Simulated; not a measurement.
# Photoemission of amorphous Al2O3, part 2 of 3

Wanted: XPS lines and valence band of amorphous Al2O3, from a random start taken through short hot and cool dynamics.

DFT, r2SCAN, plane-wave PAW, default files, scalar-relativistic.

So far. Step 5 (Dynamics at 300 K): Beyond half the shortest lattice vector, 3.4 Å, g(r) counts periodic images.

### Step 6. Relaxation

The quenched cell is relaxed to a local minimum.

Contents of input.yaml:

```yaml
crystal:
  lattice:
    - [6.8943445962, 0.0, 0.0]
    - [0.0, 6.8943445962, 0.0]
    - [0.0, 0.0, 6.8943445962]
  atoms:
    - { symbol: Al, position: [0.9303654272, 0.7837297198, 0.4183271469] }
    - { symbol: Al, position: [0.3124399553, 0.2408333075, 0.116429836] }
    - { symbol: Al, position: [1.1212792235, 0.8000755878, 0.0703218622] }
    - { symbol: Al, position: [0.5981912642, 1.2043501108, 0.76852445] }
    - { symbol: Al, position: [0.9563737246, 0.2907861302, 0.4452100506] }
    - { symbol: Al, position: [0.3550360362, 0.5550846223, 0.8049074614] }
    - { symbol: Al, position: [0.7565588428, 0.607703811, 0.1266358064] }
    - { symbol: Al, position: [0.9153289076, 0.5106803701, 0.7420491308] }
[... 18 atom lines left out ...]
    - { symbol: O, position: [0.4926339809, 0.3036524754, 0.2914424675] }
    - { symbol: O, position: [0.4824684103, 1.0211708773, 0.6331865423] }
    - { symbol: O, position: [0.3918313538, 0.3195900013, -0.1014257511] }
    - { symbol: O, position: [0.8417894403, 0.4035129732, -0.0333555168] }
kpoints:
  mp_grid: { grid: [2, 2, 2] }
scf:
  occupations: { method: fermi_dirac, width: 0.03 }
  n_extra_bands: 23
hamiltonian:
  xc: r2scan
  pseudopotentials: { kind: paw }
output:
  forces: true
relax:
  f_tol: 0.05
  max_steps: 60
```

Command:

```console
$ dft run input.yaml --threads 3 --pin off --max-ram 8192MiB --backend cpu --events-out ev --progress --plain --runs-dir out
```

Run time: 3.8 min. Hardware: 3 threads of Intel Xeon at 2.80GHz (Skylake/Cascade Lake), shared host; peak memory 1.6 GiB; 11 min of CPU time.

The steps of the relaxation (22 of 25):

| step | energy less that of the first step (eV) | largest force component (eV/Å) |
| --- | --- | --- |
| 1 | 0.0000 | 2.6811 |
| 2 | -1.5535 | 2.1160 |
| 3 | -2.6014 | 0.9647 |
| 4 | -3.0365 | 0.6843 |
| 6 | -3.4958 | 0.2986 |
| 7 | -3.6198 | 0.2490 |
| 8 | -3.7260 | 0.6082 |
| 9 | -3.9649 | 0.9724 |
| 10 | -4.2692 | 1.0460 |
| 11 | -4.9356 | 0.7901 |
| 12 | -5.3610 | 0.6835 |
| 14 | -5.7214 | 0.3247 |
| 15 | -5.8348 | 0.2864 |
| 16 | -5.9011 | 0.6996 |
| 17 | -6.1123 | 0.4917 |
| 18 | -6.2679 | 0.2904 |
| 19 | -6.4111 | 0.2822 |
| 20 | -6.5510 | 0.2155 |
| 22 | -6.7325 | 0.2262 |
| 23 | -6.7912 | 0.3149 |
| 24 | -6.8365 | 0.0434 |
| 25 | -6.8365 | 0.0437 |

The atoms that moved most (Å):

| atom | dx | dy | dz | length |
| --- | --- | --- | --- | --- |
| O16 | 1.803 | 1.335 | -0.381 | 2.276 |
| O27 | -0.560 | -1.920 | -0.696 | 2.118 |
| O22 | -0.879 | -0.615 | -0.924 | 1.416 |
| O26 | -0.595 | 0.677 | 0.677 | 1.127 |
| Al8 | 0.479 | 0.421 | 0.485 | 0.801 |
| Al6 | 0.325 | 0.030 | 0.663 | 0.739 |
| Al3 | 0.299 | 0.478 | 0.380 | 0.680 |
| Al5 | -0.649 | -0.003 | 0.175 | 0.672 |

This step gave:

```
free energy       : -16763.6584 eV
Fermi energy      : 6.942 eV
gap by band count : 3.844 eV
```

The relaxation ends 228 meV an atom lower, with a largest force component of 0.044 eV/Å.

### Step 7. Valence states

The base run gives the projected DOS, from which the spectra are built.

Contents of input.yaml:

```yaml
crystal:
  lattice:
    - [6.8943445962, 0.0, 0.0]
    - [0.0, 6.8943445962, 0.0]
    - [0.0, 0.0, 6.8943445962]
  atoms:
    - { symbol: Al, position: [0.9326904219, 0.773119771, 0.4103610143] }
    - { symbol: Al, position: [0.3181024471, 0.2401700844, 0.1108131019] }
    - { symbol: Al, position: [1.1646209263, 0.8694748308, 0.12547088] }
    - { symbol: Al, position: [0.5260092763, 1.1884494525, 0.7056505928] }
    - { symbol: Al, position: [0.8622641283, 0.2904145238, 0.4705635898] }
    - { symbol: Al, position: [0.4021821802, 0.5594894345, 0.901036083] }
    - { symbol: Al, position: [0.749238806, 0.6151224098, 0.1496007039] }
    - { symbol: Al, position: [0.9848031192, 0.5716965144, 0.8123934496] }
[... 18 atom lines left out ...]
    - { symbol: O, position: [0.4114382963, 0.0251404373, 0.1904374019] }
    - { symbol: O, position: [0.4669715386, 0.963636671, 0.6068683892] }
    - { symbol: O, position: [0.3863766356, 0.3055645539, -0.1254065827] }
    - { symbol: O, position: [0.8357816581, 0.4381791083, -0.0221630084] }
kpoints:
  mp_grid: { grid: [2, 2, 2] }
scf:
  occupations: { method: fermi_dirac, width: 0.03 }
  n_extra_bands: 23
hamiltonian:
  xc: r2scan
  pseudopotentials: { kind: paw }
output:
  forces: true
  stress: true
  efg: { contact_densities: true }
  dos:
    projected:
      site_lists:
        Al: [0, 1, 2, 3, 4, 5, 6, 7, 8, 9, 10, 11]
        O: [12, 13, 14, 15, 16, 17, 18, 19, 20, 21, 22, 23, 24, 25, 26, 27, 28, 29]
    de: 0.05
    e_range: [-30, 12]
    method: { smearing: { sigma: 0.15, scheme: gaussian } }
  write_density: true
  write_potential: true
  elf: true
  volumetric_format: npy
```

Elapsed: 20 s, on 3 threads; peak memory 1.6 GiB; 57 s of CPU time.

A gap read on the k-mesh alone can miss the band edges.

Numbers from this step:

```
pressure                                       : 5.344 GPa
gap on the k-mesh                              : 3.844 eV
zero of energy                                 : valence-band maximum
share of occupied states in no projected shell : 0.0083 of the occupied states in the window
```

The DOS has structure finer than the step of the table below, so its rows give means over 1 eV, whole bins alone (the curve runs from -22.3 to 10.8 eV). Peaks (eV: height): total -18.5: 21.5, -4.8: 18.1, -3.9: 18.8, -2.0: 22.6; O 2p -3.9: 16.0, -2.0: 21.2; Al 3p 7.6: 5.02, 8.9: 5.30, 9.6: 4.92, 10.6: 5.34; Al 3s 8.9: 1.84, 9.6: 1.98, 10.0: 1.96, 10.6: 3.00; O 2s -19.1: 12.0, -18.5: 17.1, -17.7: 12.0.

Table of DOS by E, zero at the valence-band maximum; means over each step; values in states/eV/cell:

| E (eV) | total | O 2p | Al 3p | Al 3s | O 2s |
| --- | --- | --- | --- | --- | --- |
| -21 | 0.145 | 0.00101 | 0.00989 | 0.0379 | 0.0957 |
| -20 | 7.26 | 0.0674 | 1.27 | 0.996 | 4.91 |
| -19 | 14.7 | 0.101 | 2.69 | 0.685 | 11.1 |
| -18 | 12.1 | 0.0623 | 1.76 | 0.242 | 9.94 |
| -17 | 1.89 | 0.0113 | 0.219 | 0.0277 | 1.62 |
| -16 | 0 | 0 | 0 | 0 | 0 |
| -15 | 0 | 0 | 0 | 0 | 0 |
| -14 | 0 | 0 | 0 | 0 | 0 |
| -13 | 0 | 0 | 0 | 0 | 0 |
| -12 | 0 | 0 | 0 | 0 | 0 |
| -11 | 0 | 0 | 0 | 0 | 0 |
| -10 | 0 | 0 | 0 | 0 | 0 |
| -9 | 0 | 0 | 0 | 0 | 0 |
| -8 | 4.8e-4 | 3.7e-4 | 2.9e-5 | 8.0e-5 | 0 |
| -7 | 6.21 | 4.75 | 0.415 | 0.898 | 0.107 |
| -6 | 11.7 | 9.07 | 1.03 | 1.29 | 0.277 |
| -5 | 15.7 | 12.5 | 2.10 | 0.593 | 0.383 |
| -4 | 16.4 | 13.9 | 1.73 | 0.311 | 0.290 |
| -3 | 19.2 | 17.3 | 1.28 | 0.216 | 0.209 |
| -2 | 20.9 | 19.7 | 0.697 | 0.106 | 0.166 |
| -1 | 14.0 | 13.4 | 0.286 | 0.0462 | 0.0982 |
| 0 | 3.84 | 3.70 | 0.0484 | 0.00682 | 0.0271 |
| 1 | 0 | 0 | 0 | 0 | 0 |
| 2 | 0 | 0 | 0 | 0 | 0 |
| 3 | 7.8e-4 | 0 | 8.1e-5 | 4.4e-4 | 2.0e-4 |
| 4 | 0.249 | 0.00476 | 0.0260 | 0.142 | 0.0636 |
| 5 | 1.42 | 0.193 | 0.578 | 0.302 | 0.268 |
| 6 | 2.88 | 0.413 | 1.32 | 0.488 | 0.465 |
| 7 | 6.02 | 0.835 | 3.17 | 0.698 | 0.651 |
| 8 | 7.59 | 0.915 | 3.94 | 1.07 | 0.722 |
| 9 | 8.42 | 0.894 | 4.11 | 1.44 | 0.812 |
| 10 | 9.80 | 1.06 | 4.54 | 1.81 | 0.716 |

Sums over each group's atoms; a table of it gives point samples, which can step over narrow peaks. The DOS of the group by E, zero at the valence-band maximum; values in states/eV:

| E (eV) | O: O 2p | Al: Al 3p | Al: Al 3s | O: O 2s |
| --- | --- | --- | --- | --- |
| -22 | 0 | 0 | 0 | 0 |
| -20 | 0.0779 | 1.39 | 1.19 | 5.29 |
| -18 | 0.0499 | 1.41 | 0.185 | 8.12 |
| -16 | 0 | 0 | 0 | 0 |
| -14 | 0 | 0 | 0 | 0 |
| -12 | 0 | 0 | 0 | 0 |
| -10 | 0 | 0 | 0 | 0 |
| -8 | 0 | 0 | 0 | 0 |
| -6 | 8.93 | 0.961 | 1.31 | 0.289 |
| -4 | 15.0 | 1.89 | 0.327 | 0.292 |
| -2 | 20.1 | 0.690 | 0.111 | 0.177 |
| 0 | 4.41 | 0.0516 | 0.00952 | 0.0351 |
| 2 | 0 | 0 | 0 | 0 |
| 4 | 0.00794 | 0.0434 | 0.238 | 0.107 |
| 6 | 0.356 | 1.08 | 0.424 | 0.404 |
| 8 | 0.818 | 3.47 | 0.974 | 0.617 |
| 10 | 1.02 | 4.34 | 1.72 | 0.711 |

Simulated valence spectra by photon energy, shown to 13 eV, since a deeper line would dwarf them at some energies; the 100 % can be that line's tail at the edge; this run's widths, added to any smearing of the DOS itself: Gaussian 0.45 eV, Lorentzian 0.05 eV plus 0.05 an eV of depth. The intensity by binding energy, zero at the valence-band maximum; values in % of the maximum within 13 eV:

| binding energy (eV) | 21.2 eV | 60 eV | 100 eV | 1486.7 eV | 5414.7 eV |
| --- | --- | --- | --- | --- | --- |
| -1.0 | 1.17 | 1.21 | 1.24 | 2.25 | 1.90 |
| -0.5 | 2.82 | 2.86 | 2.89 | 3.64 | 2.56 |
| 0.0 | 22.5 | 22.5 | 22.5 | 18.9 | 8.95 |
| 0.5 | 46.7 | 46.6 | 46.5 | 37.4 | 16.4 |
| 1.0 | 67.4 | 67.3 | 67.2 | 54.7 | 24.6 |
| 1.5 | 91.1 | 90.9 | 90.8 | 73.4 | 32.7 |
| 2.0 | 99.5 | 99.5 | 99.4 | 84.2 | 40.2 |
| 2.5 | 95.8 | 96.0 | 96.2 | 86.2 | 44.6 |
| 3.0 | 87.0 | 87.5 | 87.8 | 85.4 | 48.7 |
| 3.5 | 75.4 | 76.1 | 76.7 | 82.5 | 52.2 |
| 4.0 | 71.7 | 72.7 | 73.6 | 88.1 | 60.8 |
| 4.5 | 68.4 | 69.7 | 70.9 | 96.1 | 72.4 |
| 5.0 | 61.7 | 63.2 | 64.5 | 98.9 | 81.6 |
| 5.5 | 50.9 | 52.2 | 53.4 | 94.4 | 87.7 |
| 6.0 | 44.7 | 45.9 | 47.0 | 95.9 | 98.2 |
| 6.5 | 39.0 | 40.0 | 40.9 | 89.0 | 95.3 |
| 7.0 | 24.6 | 25.2 | 25.8 | 57.8 | 63.0 |
| 7.5 | 7.56 | 7.82 | 8.07 | 19.6 | 21.1 |
| 8.0 | 2.79 | 2.96 | 3.12 | 9.26 | 9.77 |
| 8.5 | 1.62 | 1.78 | 1.93 | 7.14 | 7.51 |
| 9.0 | 1.11 | 1.27 | 1.42 | 6.53 | 6.91 |
| 9.5 | 0.825 | 0.998 | 1.16 | 6.47 | 6.89 |
| 10.0 | 0.644 | 0.833 | 1.01 | 6.73 | 7.20 |
| 10.5 | 0.520 | 0.730 | 0.923 | 7.22 | 7.76 |
| 11.0 | 0.431 | 0.666 | 0.883 | 7.92 | 8.55 |
| 11.5 | - | 0.631 | 0.878 | 8.86 | 9.59 |
| 12.0 | - | 0.620 | 0.905 | 10.1 | 10.9 |
| 12.5 | - | 0.631 | 0.963 | 11.7 | 12.7 |

Maxima picked by a test of local sharpness, so broad peaks and shoulders can be missing; peaks within 0.45 eV of a curve's cut are left out. Valence peaks, by row:

| photon energy (eV) | binding energy (eV) | height (% of the maximum within 13 eV) | main shell | its share (%) |
| --- | --- | --- | --- | --- |
| 21.2 | 2.119 | 100 | O 2p | 99.9 |
| 60 | 18.62 | 26.11 | O 2s | 93.75 |
| 60 | 2.119 | 100 | O 2p | 98.98 |
| 100 | 18.62 | 50.11 | O 2s | 95.47 |
| 100 | 2.119 | 100 | O 2p | 98.2 |
| 1487 | 18.62 | 819.5 | O 2s | 97.55 |
| 1487 | 6.019 | 95.95 | Al 3s | 41.73 |
| 1487 | 4.819 | 100 | O 2p | 39.79 |
| 1487 | 3.069 | 85.47 | O 2p | 61.29 |
| 1487 | 2.369 | 86.52 | O 2p | 69.14 |
| 5415 | 18.62 | 895.5 | O 2s | 97.19 |
| 5415 | 6.219 | 100 | Al 3s | 66.24 |

Shapes are the site's partial DOS without matrix elements, which overweights lines from ligand s bands. Table of intensity by emission energy less the core level's binding energy, zero at the valence-band maximum; read off at these points; 7 of 9 lines; values in % of the unpolarised maximum:

| emission energy less the core level's binding energy (eV) | Al K-beta | Al K-beta, E along x | Al K-beta, E along y | Al K-beta, E along z | Al L2,3 | O K | O K, E along x |
| --- | --- | --- | --- | --- | --- | --- | --- |
| -22.0 | 9.06 | 8.09 | 10.1 | 8.95 | 5.04 | 0.113 | 0.116 |
| -21.0 | 22.4 | 19.5 | 25.6 | 22.2 | 17.8 | 0.182 | 0.195 |
| -20.0 | 58.8 | 51.8 | 67.7 | 56.7 | 49.4 | 0.367 | 0.412 |
| -19.0 | 91.1 | 87.6 | 95.8 | 89.8 | 44.7 | 0.486 | 0.515 |
| -18.8 | 92.1 | 89.9 | 94.9 | 91.6 | 40.5 | 0.486 | 0.509 |
| -18.7 | 91.7 | 89.9 | 93.7 | 91.5 | 38.2 | 0.483 | 0.503 |
| -18.0 | 73.0 | 70.7 | 74.9 | 73.4 | 22.6 | 0.412 | 0.417 |
| -17.0 | 31.3 | 29.4 | 33.4 | 31.2 | 7.95 | 0.271 | 0.264 |
| -16.0 | 11.5 | 10.9 | 12.2 | 11.4 | 2.90 | 0.224 | 0.219 |
| -15.0 | 5.93 | 5.63 | 6.27 | 5.88 | 1.63 | 0.244 | 0.238 |
| -14.0 | 3.84 | 3.66 | 4.04 | 3.80 | 1.14 | 0.288 | 0.281 |
| -13.0 | 2.88 | 2.76 | 3.02 | 2.85 | 0.919 | 0.358 | 0.348 |
| -12.0 | 2.45 | 2.37 | 2.56 | 2.43 | 0.851 | 0.464 | 0.449 |
| -11.0 | 2.38 | 2.32 | 2.47 | 2.34 | 0.917 | 0.634 | 0.612 |
| -10.0 | 2.67 | 2.63 | 2.78 | 2.61 | 1.19 | 0.939 | 0.902 |
| -9.0 | 3.67 | 3.61 | 3.88 | 3.53 | 2.04 | 1.61 | 1.54 |
| -8.0 | 7.49 | 7.20 | 8.42 | 6.84 | 7.24 | 4.36 | 4.08 |
| -7.0 | 26.7 | 25.3 | 31.4 | 23.3 | 66.9 | 24.9 | 23.2 |
| -6.0 | 57.7 | 56.9 | 60.0 | 56.1 | 94.2 | 46.0 | 43.0 |
| -5.0 | 95.4 | 101 | 88.8 | 96.4 | 51.0 | 62.8 | 60.0 |
| -4.7 | 99.8 | 105 | 90.3 | 104 | 41.8 | 67.6 | 62.7 |
| -4.6 | 99.9 | 105 | 89.5 | 105 | 39.3 | 68.9 | 63.2 |
| -4.4 | 98.3 | 103 | 86.5 | 105 | 34.9 | 70.9 | 63.8 |
| -4.0 | 90.6 | 94.9 | 77.3 | 99.6 | 28.1 | 74.0 | 67.2 |
| -3.0 | 68.3 | 73.6 | 60.5 | 70.7 | 18.6 | 89.2 | 95.2 |
| -2.0 | 41.7 | 44.1 | 40.1 | 40.8 | 10.1 | 99.5 | 113 |
| -1.0 | 19.8 | 19.7 | 18.7 | 21.0 | 4.63 | 70.4 | 66.5 |
| 0.0 | 6.88 | 7.21 | 7.10 | 6.32 | 1.22 | 24.6 | 23.7 |
| 1.0 | 2.43 | 2.51 | 2.36 | 2.42 | 0.384 | 2.55 | 2.52 |

Valence density in the bc plane at fractional x = 0.383, with atoms of Al and O within 0.2 Å of it. It is the smooth field of the valence electrons, not physical close to the nuclei.

Ten steps, logarithmic in the rise over the least value, from '_' (0.0 e/Å³) to '@' (6.1 e/Å³), each cell a mean:
```
____..--++####**==::....::::::..______
____..==##@@@@%%++::....::::::..______
____::==##@@@@%%++--....::::..________
......--**%%%%**==--------::..______..
::::..::==++++--::--==++++--......::::
==--::..::::::..::==**##**==::..::==++
**==::......__..::==**####==::::--**##
**==::..________..--++****==::::==**##
++--::..________..::======--::..--++**
--::..__________....::::::::::..::----
....____________............::::......
::....________..::--::....::::::......
====::......::--==++==--..::::::..::--
##**++--::::--**%%%%**==::......::--**
@@@@**==::::==##@@@@%%++::......::++%%
@@@@##==::::==##@@@@%%==::____..::++%%
%%##**--....--++####**--..____..::==**
======::::::--========::..........::==
::::::::--======----::::::::....__....
```
Columns run along b (6.9 Å), rows up along c (6.9 Å). Atoms in or near the plane, at fractional coordinates: Al at (0.56, 0.90), Al at (0.62, 0.41), O at (0.47, 0.20), O at (0.03, 0.19), O at (0.31, 0.87).

Electrostatic potential energy in the bc plane at fractional x = 0.383, with atoms of Al and O within 0.2 Å of it. With pseudopotentials it is smooth inside the atoms' cores, unlike the true potential.

Ten even steps from '_' (-32 eV) to '@' (11 eV), each cell a mean:
```
@@@@@@%%##----##**++++++++##@@@@@@@@@@
@@@@@@@@==____::++++####++##@@@@@@@@@@
@@@@@@%%==____::**++****++##@@@@@@@@@@
@@@@%%%%**::::**%%**++++**%%@@@@@@@@@@
@@@@%%####%%%%@@@@%%####%%@@@@@@@@@@@@
@@@@%%####%%@@@@@@@@##++##@@@@@@@@@@@@
##@@%%####%%@@@@@@@@**==**@@@@@@@@%%++
**@@@@%%%%@@@@@@@@@@%%**##@@@@@@@@##==
%%@@@@@@@@@@@@@@@@%%##****##%%@@@@@@%%
@@@@@@@@@@@@@@@@@@##++++++++##@@@@@@@@
@@@@@@@@@@@@@@@@%%**++**##++**%%@@@@@@
@@@@@@@@@@@@@@@@@@##++**##++**%%@@@@@@
@@@@@@@@@@@@@@@@@@##++++++++##@@@@@@@@
==**%%%%%%%%@@##--::++##**##%%@@@@@@##
____++##****##--____::%%%%@@@@@@@@@@--
____==++++++**--____--@@@@@@@@@@@@%%::
--==**++++++++**====##@@@@@@@@@@@@@@**
@@%%##++++++++##%%%%%%%%%%@@@@@@@@@@@@
@@@@%%**++++##%%%%**++++##%%@@@@@@@@@@
```
Columns run along b (6.9 Å; values clipped at the 3rd and 97th percentile), rows up along c (6.9 Å). Atoms in or near the plane, at fractional coordinates: Al at (0.56, 0.90), Al at (0.62, 0.41), O at (0.47, 0.20), O at (0.03, 0.19), O at (0.31, 0.87).

ELF in the bc plane at fractional x = 0.383, with atoms of Al and O within 0.2 Å of it. It is the smooth field of the valence electrons, not physical close to the nuclei.

Ten even steps from '_' (0.01) to '@' (0.84), each cell a mean:
```
____..++@@@@@@%%++..______..__________
____::##@@##**@@%%..______..__________
____::##@@****@@%%..__________________
..__..**@@@@@@%%++..::==--..______....
++--..--%%@@%%++..--%%@@%%==..__..==++
%%##--..--++--....**@@@@@@##::__==%%%%
@@%%++..________::##@@@@@@##::..**@@@@
@@%%++..________::**@@@@@@**....**@@@@
%%**::____..____..++%%%%##==____==%%@@
++--______..______::--::..______..==**
..________________..________....____..
..::..________..==++::______::..______
####++::____::**%%@@%%::____....__..==
@@@@%%++..::**@@@@@@@@##..________==%%
##%%@@##::::%%@@****@@%%::______::##@@
**%%@@##....%%@@####@@##::______--%%@@
@@@@@@==____==%%@@@@@@++..______--##@@
%%%%**..__....--++##**::________..==##
==--....++##**--..::::____..______..--
```
Columns run along b (6.9 Å), rows up along c (6.9 Å). Atoms in or near the plane, at fractional coordinates: Al at (0.56, 0.90), Al at (0.62, 0.41), O at (0.47, 0.20), O at (0.03, 0.19), O at (0.31, 0.87).

Recipe: projected DOS times atomic cross section and asymmetry factor (linear light, 0° from the polarisation), occupied states only, Fermi edge at 20 K, a Lorentzian width of 0.05 eV growing by 0.05 eV per eV of binding energy, and a resolution of 0.45 eV. Curves are cut 10 eV under the photon energy, above any shell that the free atom's threshold puts out of reach, or at the lower edge of the window: 11.2 eV at 21.2 eV, 22.4 eV at 60 eV, 22.4 eV at 100 eV, 22.4 eV at 1486.7 eV and 22.4 eV at 5414.7 eV. Matrix elements of the solid and inelastic losses aren't modelled, nor non-dipole terms, which matter above 3 keV.

How the area divides among the shells (%):

| shell | 21.2 eV | 60 eV | 100 eV | 1486.7 eV | 5414.7 eV |
| --- | --- | --- | --- | --- | --- |
| Al 3s | 0.3 | 0.7 | 0.9 | 5.8 | 8.8 |
| O 2s | 0.0 | 14.3 | 24.5 | 83.8 | 88.7 |
| O 2p | 99.6 | 83.9 | 73.1 | 9.3 | 2.1 |

The largest force component on a free atom is 0.044 eV/Å, a little over the usual target of 0.03 eV/Å.

(Part 2 of 3 ends here.)

[Logs are printed without paths, hosts, clocks, repeated set-up lines and the standing remarks that a program may print on its own settings, such as how far it seeks lower states.]

[Hosts, paths, dates, database ids (printed as entryN), source tags and the programs' standing remarks are cut or masked in the printed files.]

[Maps of the electrostatic potential energy from the program leave out the sawtooth potential of an applied field or a dipole correction, so their vacuum need not be flat; work functions include it.]
